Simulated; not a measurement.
## ZrSi (model cell, started as rocksalt type): from the cell to its phonons

Aim: the vibrations of ZrSi (model cell, started as rocksalt type), their spectra, and whether the structure is stable.

Calculated with an electronic-structure code; DFT PBEsol, scalar-relativistic, plane waves, PAW; PAW set soft_1.

The structure was built from a prototype and need not be the compound's stable phase.

### 1. Set-up

The structure is cubic, space group Fm-3m (No. 225). Conventional cell: a = 5.340 Å, b = 5.340 Å, c = 5.340 Å, α = 90.00°, β = 90.00°, γ = 90.00°. Zr has 6 Si at 2.67 Å nearest. Nearest to Si lie 6 Zr at 2.67 Å. Farther neighbours are not listed.

As a file:

```cif
data_structure
_symmetry_space_group_name_H-M 'Fm-3m'
_symmetry_Int_Tables_number 225
_cell_length_a 5.3400
_cell_length_b 5.3400
_cell_length_c 5.3400
_cell_angle_alpha 90.000
_cell_angle_beta 90.000
_cell_angle_gamma 90.000
_cell_volume 152.27
loop_
_atom_site_label
_atom_site_type_symbol
_atom_site_symmetry_multiplicity
_atom_site_Wyckoff_symbol
_atom_site_fract_x
_atom_site_fract_y
_atom_site_fract_z
_atom_site_occupancy
Zr1 Zr 4 a 0.00000 0.00000 0.00000 1
Si1 Si 4 b 0.50000 0.00000 0.00000 1
```

### 2. Relaxation

The cell and atoms are relaxed, since residual forces and stress would shift the frequencies.

input.yaml reads:

```yaml
crystal:
  lattice:
    - [0.0, 2.67, 2.67]
    - [2.67, 0.0, 2.67]
    - [2.67, 2.67, 0.0]
  atoms:
    - { symbol: Zr, position: [0.0, 0.0, 0.0] }
    - { symbol: Si, position: [0.5, 0.5, 0.5] }
kpoints:
  mp_grid: { grid: [14, 14, 14] }
hamiltonian:
  xc: pbesol
  pseudopotentials: { kind: paw, paw: { folder: soft_1 }, xc_functional: pbe }
scf:
  occupations: { method: gaussian, width: 0.1 }
output:
  forces: true
  stress: true
  eigenvalues: true
relax:
  adjacent_minimum: "off"
  f_tol: 0.005
  max_steps: 80
  cell: { stress_tol: 0.05 }
```

On the command line:

```
dft run input.yaml --threads 4 --pin off --max-ram 10240MiB --backend cpu --events-out ev --progress --plain --runs-dir out
```

Numbers of over 12 decimals in the logs are rounded to 6 here.

The log of the run:

```text
Engine: dft, aarch64-unknown-linux-gnu
Pseudopotentials: kind: paw
Pseudopotential: Zr, paw, valence charge 12, recommended cutoff 420 eV (normal), soft_1/Zr.paw
Pseudopotential: Si, paw, valence charge 4, recommended cutoff 420 eV (normal), soft_1/Si.paw
Functional definition: PBEsol
  exchange = pbesol_x
  correlation = pbesol_c
Crystal: 2 atoms, lattice volume = 38.068 Å³
Basis set: ecut = 420 eV, 725 PW (Γ), exchange–correlation on 54×54×54 points (8 copies of the dense FFT grid, shifted against one another)
Bands: 12, of which v1, the nominal top of the filled ones, is band 8 counted from 1 (7 counted from 0)
Symmetry: 48 space group operations
Space group: Fm-3m (ITA 225), of the structure as read, at distance tolerance 3.4e-5 Å
k-points: 104 of 2744
Non-local potential: Zr, projectors of the file, l = 0: 3, l = 1: 2, l = 2: 2, l = 3: 1
Non-local potential: Si, projectors of the file, l = 0: 2, l = 1: 2, l = 2: 1
PAW form: soft (Blöchl's): semilocal exchange-correlation on the pseudo side does not see the compensation charge
PAW frozen core: Zr, regenerated for the run's functional, and the local potential with it (the file was generated under x = pbe(κ = 0.804, μ = 0.219515), c = pbe(β = 0.066725))
PAW frozen core: Si, regenerated for the run's functional, and the local potential with it (the file was generated under x = pbe(κ = 0.804, μ = 0.219515), c = pbe(β = 0.066725))
PAW one-centre angular grid: Zr, 590 points (default); XC on 64 Gauss nodes
PAW one-centre angular grid: Si, 110 points (default); XC on 64 Gauss nodes
Initial density: superposition of atomic densities (chi_scale 0.1, normalization cell, long waves kept (reshape's long-wave potential 0.00 eV rms))
Initial wavefunctions: pseudopotential atomic-orbital guess
Functional: x = pbesol(κ = 0.804, μ = 0.123457), c = pbesol(β = 0.046)
SCF iter   1: F=—  HF=-4751.730969 eV  |F-HF|=—  |Δ(HF+E_count)|=         —  Δρ=2.91e-2  dr2=3.31e-1  ethr=3.10e-3  ⟨swp⟩=5.2  Hψ=7562  notcnv=0
preconditioner: auto → Kerker (q_TF=auto, 2.361 Å⁻¹)  [metal: Δε(μ)=0.012 eV  Ē_g=6.621 eV  σ=0.100 eV  W_gap=0.07  n_scr=14 (ndim 8)  ℏωp=17.0 eV  f_vac=0.000  D(μ)=0.55/eV (n_scr^D=0)]
SCF iter   2: F=—  HF=-4751.658063 eV  |F-HF|=—  |Δ(HF+E_count)|=   7.29e-2  Δρ=1.61e-2  dr2=7.46e-2  ethr=2.07e-3  ⟨swp⟩=2.0  Hψ=2423  notcnv=0
SCF iter   3: F=—  HF=-4751.647239 eV  |F-HF|=—  |Δ(HF+E_count)|=   1.08e-2  Δρ=3.44e-3  dr2=2.53e-3  ethr=4.66e-4  ⟨swp⟩=2.4  Hψ=2013  notcnv=0
SCF iter   4: F=—  HF=-4751.647333 eV  |F-HF|=—  |Δ(HF+E_count)|=   9.41e-5  Δρ=3.32e-4  dr2=3.07e-5  ethr=1.58e-5  ⟨swp⟩=1.3  Hψ=1294  notcnv=0
SCF iter   5: F=—  HF=-4751.647335 eV  |F-HF|=—  |Δ(HF+E_count)|=   1.29e-6  Δρ=7.01e-5  dr2=1.79e-6  ethr=1.92e-7  ⟨swp⟩=2.6  Hψ=1988  notcnv=0
SCF iter   6: F=—  HF=-4751.647334 eV  |F-HF|=—  |Δ(HF+E_count)|=   2.92e-7  Δρ=1.64e-5  dr2=1.29e-7  ethr=1.12e-8  ⟨swp⟩=2.4  Hψ=1767  notcnv=0
SCF iter   7: F=-4751.647334 eV  HF=-4751.647334 eV  |F-HF|=4.10e-10  |Δ(HF+E_count)|=   2.11e-8  Δρ=2.02e-6  dr2=5.08e-10  ethr=6.25e-10  ⟨swp⟩=4.0  Hψ=3817  notcnv=0
SCF 1 converged in 7 iterations: F = -4751.647334 eV  dr2 = 5.08e-10
  greatest PAW one-centre occupation: 0.995 electrons in one spin orbital (limit 2), on the Zr atom at site 0 (counted from 0), in its partial waves of l = 0
relax step   1: F+E_penalty+E_count = -4751.64733441 eV  Δ(F+E_penalty+E_count) = +0.000e0 eV  max|allowed force component| = 8.875e-31 eV/Å  Δτ_max = 0.0000 Å  P = +0.114 GPa  Ω = 38.068 Å³  (7 SCF iters, dr2 threshold 1.00e-7 eV, accepted)
Crystal: 2 atoms, lattice volume = 38.133 Å³
Initial density: handed on by an earlier stage of this run
Initial wavefunctions: those handed on with the density
iter 1 solved again at ethr=3.41e-9 eV; its pass at ethr=3.10e-3 eV (dr2=5.46e-7 eV) is discarded
SCF iter   1: F=—  HF=-4751.647339 eV  |F-HF|=—  |Δ(HF+E_count)|=         —  Δρ=3.81e-5  dr2=5.68e-7  ethr=3.41e-9  ⟨swp⟩=2.0  Hψ=8666  notcnv=0
preconditioner: auto → Kerker (q_TF=auto, 2.361 Å⁻¹)  [metal: Δε(μ)=0.014 eV  Ē_g=6.418 eV  σ=0.100 eV  W_gap=0.08  n_scr=14 (ndim 8)  ℏωp=17.0 eV  f_vac=0.000  D(μ)=0.54/eV (n_scr^D=0)]
SCF iter   2: F=—  HF=-4751.647337 eV  |F-HF|=—  |Δ(HF+E_count)|=   1.80e-6  Δρ=2.21e-5  dr2=1.74e-7  ethr=3.41e-9  ⟨swp⟩=1.2  Hψ=1331  notcnv=0
SCF iter   3: F=-4751.647337 eV  HF=-4751.647337 eV  |F-HF|=1.64e-9  |Δ(HF+E_count)|=   6.88e-8  Δρ=3.92e-6  dr2=6.73e-9  ethr=2.01e-10  ⟨swp⟩=3.0  Hψ=4719  notcnv=0
SCF 2 converged in 3 iterations: F = -4751.647337 eV  dr2 = 6.73e-9
relax step   2: F+E_penalty+E_count = -4751.64733704 eV  Δ(F+E_penalty+E_count) = -2.630e-6 eV  max|allowed force component| = 9.861e-31 eV/Å  Δτ_max = 0.0000 Å  P = -0.091 GPa  Ω = 38.133 Å³  energy of the carried Pulay correction = -1.925e-6 eV  (3 SCF iters, dr2 threshold 3.22e-8 eV, accepted)
Crystal: 2 atoms, lattice volume = 38.104 Å³
iter 1 solved again at ethr=4.73e-10 eV; its pass at ethr=3.10e-3 eV (dr2=7.57e-8 eV) is discarded
SCF iter   1: F=—  HF=-4751.647348 eV  |F-HF|=—  |Δ(HF+E_count)|=         —  Δρ=1.42e-5  dr2=8.01e-8  ethr=4.73e-10  ⟨swp⟩=2.0  Hψ=8677  notcnv=0
preconditioner: auto → Kerker (q_TF=auto, 2.361 Å⁻¹)  [metal: Δε(μ)=0.013 eV  Ē_g=6.421 eV  σ=0.100 eV  W_gap=0.07  n_scr=14 (ndim 8)  ℏωp=17.0 eV  f_vac=0.000  D(μ)=0.54/eV (n_scr^D=0)]
SCF iter   2: F=—  HF=-4751.647346 eV  |F-HF|=—  |Δ(HF+E_count)|=   1.69e-6  Δρ=7.94e-6  dr2=2.16e-8  ethr=4.73e-10  ⟨swp⟩=2.0  Hψ=1566  notcnv=0
SCF iter   3: F=-4751.647346 eV  HF=-4751.647346 eV  |F-HF|=1.02e-10  |Δ(HF+E_count)|=   1.10e-8  Δρ=1.20e-6  dr2=5.40e-10  ethr=1.28e-10  ⟨swp⟩=4.0  Hψ=3721  notcnv=0
SCF 3 converged in 3 iterations: F = -4751.647346 eV  dr2 = 5.40e-10
relax step   3: F+E_penalty+E_count = -4751.64734600 eV  Δ(F+E_penalty+E_count) = -8.963e-6 eV  max|allowed force component| = 1.997e-30 eV/Å  Δτ_max = 0.0000 Å  P = -0.000 GPa  Ω = 38.104 Å³  energy of the carried Pulay correction = -1.070e-6 eV  (3 SCF iters, dr2 threshold 2.05e-8 eV, accepted)
Initial wavefunctions: pseudopotential atomic-orbital guess (no wavefunctions were taken with the density)
iter 1 solved again at ethr=1.08e-8 eV; its pass at ethr=3.10e-3 eV (dr2=1.72e-6 eV) is discarded
SCF iter   1: F=—  HF=-4751.647349 eV  |F-HF|=—  |Δ(HF+E_count)|=         —  Δρ=1.28e-6  dr2=5.63e-10  ethr=1.08e-8  ⟨swp⟩=3.3  Hψ=11629  notcnv=0
SCF iter   2: F=—  HF=-4751.647347 eV  |F-HF|=—  |Δ(HF+E_count)|=   1.66e-6  Δρ=8.37e-7  dr2=2.53e-10  ethr=3.52e-12  ⟨swp⟩=2.4  Hψ=2192  notcnv=0
SCF iter   3: F=—  HF=-4751.647347 eV  |F-HF|=—  |Δ(HF+E_count)|=  2.18e-11  Δρ=2.01e-7  dr2=2.07e-11  ethr=1.58e-12  ⟨swp⟩=1.7  Hψ=1634  notcnv=0
SCF iter   4: F=-4751.647347 eV  HF=-4751.647347 eV  |F-HF|=1.82e-12  |Δ(HF+E_count)|=  4.55e-12  Δρ=8.87e-8  dr2=2.38e-12  ethr=1.00e-12  ⟨swp⟩=5.5  Hψ=5080  notcnv=0
SCF 4 converged in 4 iterations: F = -4751.647347 eV  dr2 = 2.38e-12
relax step   4: F+E_penalty+E_count = -4751.64734712 eV  Δ(F+E_penalty+E_count) = -1.117e-6 eV  max|allowed force component| = 7.642e-31 eV/Å  Δτ_max = 0.0000 Å  P = -0.000 GPa  Ω = 38.104 Å³  stress off target by 1.89e-4 GPa  SCF on the basis re-selected at this cell (its energy is not comparable with the rows above)  (4 SCF iters)
basis re-selected at this cell: Δ(F+E_penalty+E_count) = -1.117e-6 eV, ΔP = -0.000 GPa vs the last step (what re-selecting the basis moved, of the pressure what is left beyond the Pulay correction that the steps carried, after the strain that the cell walked since its last selection, with what the two solves' SCF thresholds leave and, on support functions, any second-order correction that the steps lacked; it is no m [...]
SCF converged after 4 iterations
Free energy (F): -4751.647347 eV
Harris-Foulkes:  -4751.647347 eV  (|F-HF|=1.82e-12)
Internal energy: -4751.644640 eV  (E = F + TS)
E sigma→0 (E₀):  -4751.645994 eV
Entropy (-TS):   -0.002707 eV (-1.354 meV/atom)
Fermi energy:    11.895237 eV
--- Per-component energies (eV) ---
  E_band       = -95.352257
  E_kinetic    = 358.133345
  E_local      = -698.610226  (includes V_loc(G=0)·N_el)
  E_nonlocal   = 99.861023
  E_hartree    = 237.054816
  E_xc         = -210.912863
  E_vxc        = -231.883854  (∫ρ·V_xc dr)
  E_paw        = -3407.603099  (= ΣΔE_a)
  E_vpaw       = -96.962159  (= ΣTr[D̂ρ^β])
  E_aug_tail   = 0.000017  (compensation charges beyond the density's cutoff)
  E_ewald      = -1129.764934
  E_core_change = 0.197282  (= ΣΔE_core)
  E_smearing   = -0.002707  (= −TS)
  E_closure    = 0.000000  (closes the sum)
  Σ components = -4751.647347   (vs F -4751.647347, Δ=0.00e0)
--- Forces (eV/Å), atoms counted from 1 ---
  atom   1  Zr     0.00000000    -0.00000000     0.00000000
  atom   2  Si     0.00000000    -0.00000000    -0.00000000
  max |Σ_I F_I| component: 1.97e-30 eV/Å
--- Stress (GPa, compression-positive) ---
       -0.000189      -0.000000      -0.000000
       -0.000000      -0.000189      -0.000000
       -0.000000       0.000000      -0.000189
  P = ⅓ Tr σ = -0.0002 GPa (-0.002 kbar)
--- Band table (eV; the first three rows and the last of 104) ---
  k-point 0: bands = [... 4 lower, 2.2277, 11.9000, 11.9000, 11.9000, 12.5782, 12.5782, 14.3335, 14.3335]
  k-point 1: bands = [... 4 lower, 2.3198, 11.6476, 11.8705, 11.8705, 12.3268, 12.3268, 14.2953, 14.8125]
  k-point 2: bands = [... 4 lower, 2.5907, 10.9918, 11.4237, 11.4237, 12.3880, 12.3880, 14.2263, 15.7829]
  k-point 103: bands = [... 4 lower, 4.7569, 9.2497, 9.3590, 9.7708, 14.0463, 14.7569, 14.8712, 15.3947]
--- Relaxed structure (3 steps of the walk, 3 accepted, 1 SCFs on fresh bases) ---
  F+E_penalty+E_count = -4751.64734712 eV   max|allowed force component| = 7.642e-31 eV/Å   (the final SCF, on the basis selected at the relaxed cell)
  cell:  # Å, volume = 38.1041 Å³
    - [0, 2.670837, 2.670837]
    - [2.670837, 0, 2.670837]
    - [2.670837, 2.670837, 0]
  atoms:
    - { symbol: Zr, position: [0, 0, 0] }
    - { symbol: Si, position: [0.5, 0.5, 0.5] }
```

Elapsed: 2.7 s, on 4 threads of Arm Neoverse V2, shared host; peak memory 0.36 GiB.

Little changed from the start: no atom moved by 0.005 Å and no cell edge by 0.1 %.

Numbers from this step:

- pressure: -1.89e-4 GPa
- volume per atom: 19.05 Å³
- gap on the k-mesh: 0 eV

In this step the volume went from 19.03 to 19.05 Å³/atom.

### 3. Tight relaxation

Phonons need a cell at rest on their own settings, so the relaxation is repeated with tight tolerances on forces and stress on the k mesh and occupations of the first response run.

input.yaml, the sections that differ from step 2:

```yaml
crystal:
  lattice:
    - [0.0, 2.6708369665, 2.6708369665]
    - [2.6708369665, 0.0, 2.6708369665]
    - [2.6708369665, 2.6708369665, 0.0]
  atoms:
    - { symbol: Zr, position: [0.0, 0.0, 0.0] }
    - { symbol: Si, position: [0.5, 0.5, 0.5] }
kpoints:
  mp_grid: { grid: [16, 16, 16] }
scf:
  occupations: { method: methfessel_paxton, width: 0.2 }
relax:
  adjacent_minimum: "off"
  f_tol: 0.001
  max_steps: 60
  cell: { stress_tol: 0.01 }
# hamiltonian, output: as in step 2
```

The log of the run:

```text
[...]
Crystal: 2 atoms, lattice volume = 38.104 Å³
Basis set: ecut = 420 eV, 725 PW (Γ), exchange–correlation on 54×54×54 points (8 copies of the dense FFT grid, shifted against one another)
Bands: 12, of which v1, the nominal top of the filled ones, is band 8 counted from 1 (7 counted from 0)
Symmetry: 48 space group operations
[...]
k-points: 145 of 4096
[...]
k-point 144: bands = [... 4 lower, 4.7899, 9.2943, 9.2943, 9.6779, 14.4263, 14.4263, 14.8882, 15.3944]
--- Relaxed structure (1 steps of the walk, 1 accepted, 1 SCFs on fresh bases) ---
[...]
cell:  # Å, volume = 38.1041 Å³
    - [0.0, 2.6708369665, 2.6708369665]
    - [2.6708369665, 0.0, 2.6708369665]
    - [2.6708369665, 2.6708369665, 0.0]
  atoms:
    - { symbol: Zr, position: [0.0, 0.0, 0.0] }
    - { symbol: Si, position: [0.500000, 0.500000, 0.500000] }
[key lines of the parts left out:]
SCF converged after 5 iterations
Free energy (F): -4751.646445 eV
Fermi energy:    11.893996 eV
P = ⅓ Tr σ = 0.0053 GPa (0.053 kbar)
```

Wall time 2.2 s (4 threads); peak memory 0.38 GiB; 7.8 s of CPU time.

Little changed from the start: no atom moved by 0.005 Å and no cell edge by 0.1 %.

This step gave:

```yaml
pressure: 0.005264 GPa
```

The forces vanish by symmetry and the pressure is 0.005 GPa, within the tolerances set. The cell now holds 19.05 Å³/atom.

### 4. Modes at Γ

The zone centre comes first: it holds the modes that light can see, as far as symmetry allows. No field response is asked, since the mesh shows no gap.

Changes to input.yaml since step 3:

```diff
@@ -16,9 +16,4 @@
 output:
-  forces: true
-  stress: true
   eigenvalues: true
-relax:
-  adjacent_minimum: "off"
-  f_tol: 0.001
-  max_steps: 60
-  cell: { stress_tol: 0.01 }
+phonons:
+  method: dfpt
```

The log of the run:

```text
[...]
Crystal: 2 atoms, lattice volume = 38.104 Å³
Basis set: ecut = 420 eV, 725 PW (Γ), exchange–correlation on 54×54×54 points (8 copies of the dense FFT grid, shifted against one another)
Bands: 12, of which v1, the nominal top of the filled ones, is band 8 counted from 1 (7 counted from 0)
Symmetry: 48 space group operations
k-points: 349 of 4096 (irreducible under 8 space group operations, time reversal used)
[...]
SCF iter   1: F=—  HF=-4751.730282 eV  |F-HF|=—  |Δ(HF+E_count)|=         —  Δρ=2.91e-2  dr2=3.31e-1  ethr=3.10e-3  ⟨swp⟩=5.1  Hψ=24802  notcnv=0
[...]
SCF iter   9: F=-4751.646445 eV  HF=-4751.646445 eV  |F-HF|=9.09e-13  |Δ(HF+E_count)|=  8.19e-12  S|Δr|=    0.00e0  Δρ=3.35e-8  dr2=4.24e-13  ethr=1.00e-12  ⟨swp⟩=5.0  Hψ=15184  notcnv=0
SCF 1 converged in 9 iterations: F = -4751.646445 eV  dr2 = 4.24e-13
[...]
DFPT response loops at Γ: preconditioner auto → Kerker (q_TF=auto, 2.361 Å⁻¹) (partly filled bands, converged f_vac=0.000); β = 1.00, the filter's whole step (`scf.mixing.beta` (0.50) is not read by the response loops under this deck's `scf.mixing.preconditioner`; to damp them name `kerker` or `kerker_dos`, under which they read `scf.mixing.beta`, and type it under 1.00, their step now; both keys bind the ground state too); Broyden in place of MSR1
SCF converged after 9 iterations
[...]
Free energy (F): -4751.646445 eV
[...]
Internal energy: -4751.647012 eV  (E = F + TS)
E sigma→0 (E₀):  -4751.646587 eV
Entropy (-TS):   0.000568 eV (0.284 meV/atom)
Fermi energy:    11.893997 eV
[...]
--- Band table (eV; the first three rows and the last of 349) ---
  k-point 0: bands = [... 4 lower, 2.2280, 11.8996, 11.8996, 11.8996, 12.5777, 12.5777, 14.3340, 14.3340]
  k-point 1: bands = [... 4 lower, 2.2986, 11.7046, 11.8871, 11.8871, 12.3621, 12.3621, 14.3038, 14.7139]
  k-point 2: bands = [... 4 lower, 2.5073, 11.1828, 11.5667, 11.5667, 12.3271, 12.3271, 14.2419, 15.5191]
  k-point 348: bands = [... 4 lower, 4.7899, 9.2943, 9.2943, 9.6779, 14.4263, 14.4263, 14.8882, 15.3944]
--- Phonons (Γ-DFPT): 2 representative perturbations + reference, on 349 of 4096 k-points (Σ response iterations 6) ---
  k mesh reduced under 8 symmetry operations, with k and −k counted as one. Each operation leaves every solved perturbation unchanged. A smaller set is not used because it would not reduce the number of displacements times k-points to solve
  ASR residual: 1.265e-5 → 0.000e0 eV/Å²; symmetrization residual: 9.211e-8 eV/Å²
  ASR residual per site (eV/Å²): 1.80e-6 1.26e-5
  Γ frequencies (cm⁻¹): 0.00 0.00 0.00 361.97 361.97 361.97
  non-analytic LO–TO correction: not included (Born effective charges unavailable; polar crystals: no LO–TO splitting at Γ)
```

It took 9.3 s on 4 threads; peak memory 0.7 GiB.

Numbers from this step:

- sum-rule residual before enforcement: 1.26e-5 eV/Å²
- point group: m-3m
- highest optical mode at the zone centre (no LO-TO term): 362.0 cm⁻¹
- lowest optical zone-centre mode: 362.0 cm⁻¹

Patterns of degenerate modes are one choice out of their space. The modes at Γ (shares of kinetic energy by element, %):

```
mode  frequency (cm⁻¹)  symmetry  Zr %  Si %
   1               0.0  acoustic    76    24
   2               0.0  acoustic    76    24
   3               0.0  acoustic    76    24
   4             362.0       T1u    24    76
   5             362.0       T1u    24    76
   6             362.0       T1u    24    76
```

Displacements in mode 6 (362.0 cm⁻¹), the largest set to 1:
```
Zr1 -0.31  0.00  0.00
Si2  1.00  0.00  0.00
```

Before it was imposed, the acoustic sum rule was missed by 1.3e-5 eV/Å². Small misses are needed for a sound result but don't prove that mesh and cutoff are converged. The lowest optical mode is real, 362 cm⁻¹.

[end of part 1 of 2]

[Logs are printed without paths, hosts, clocks, repeated set-up lines and the standing remarks that a program may print on its own settings, such as how far it seeks lower states.]

[Hosts, paths, dates, database ids (printed as entryN), source tags and the programs' standing remarks are cut or masked in the printed files.]
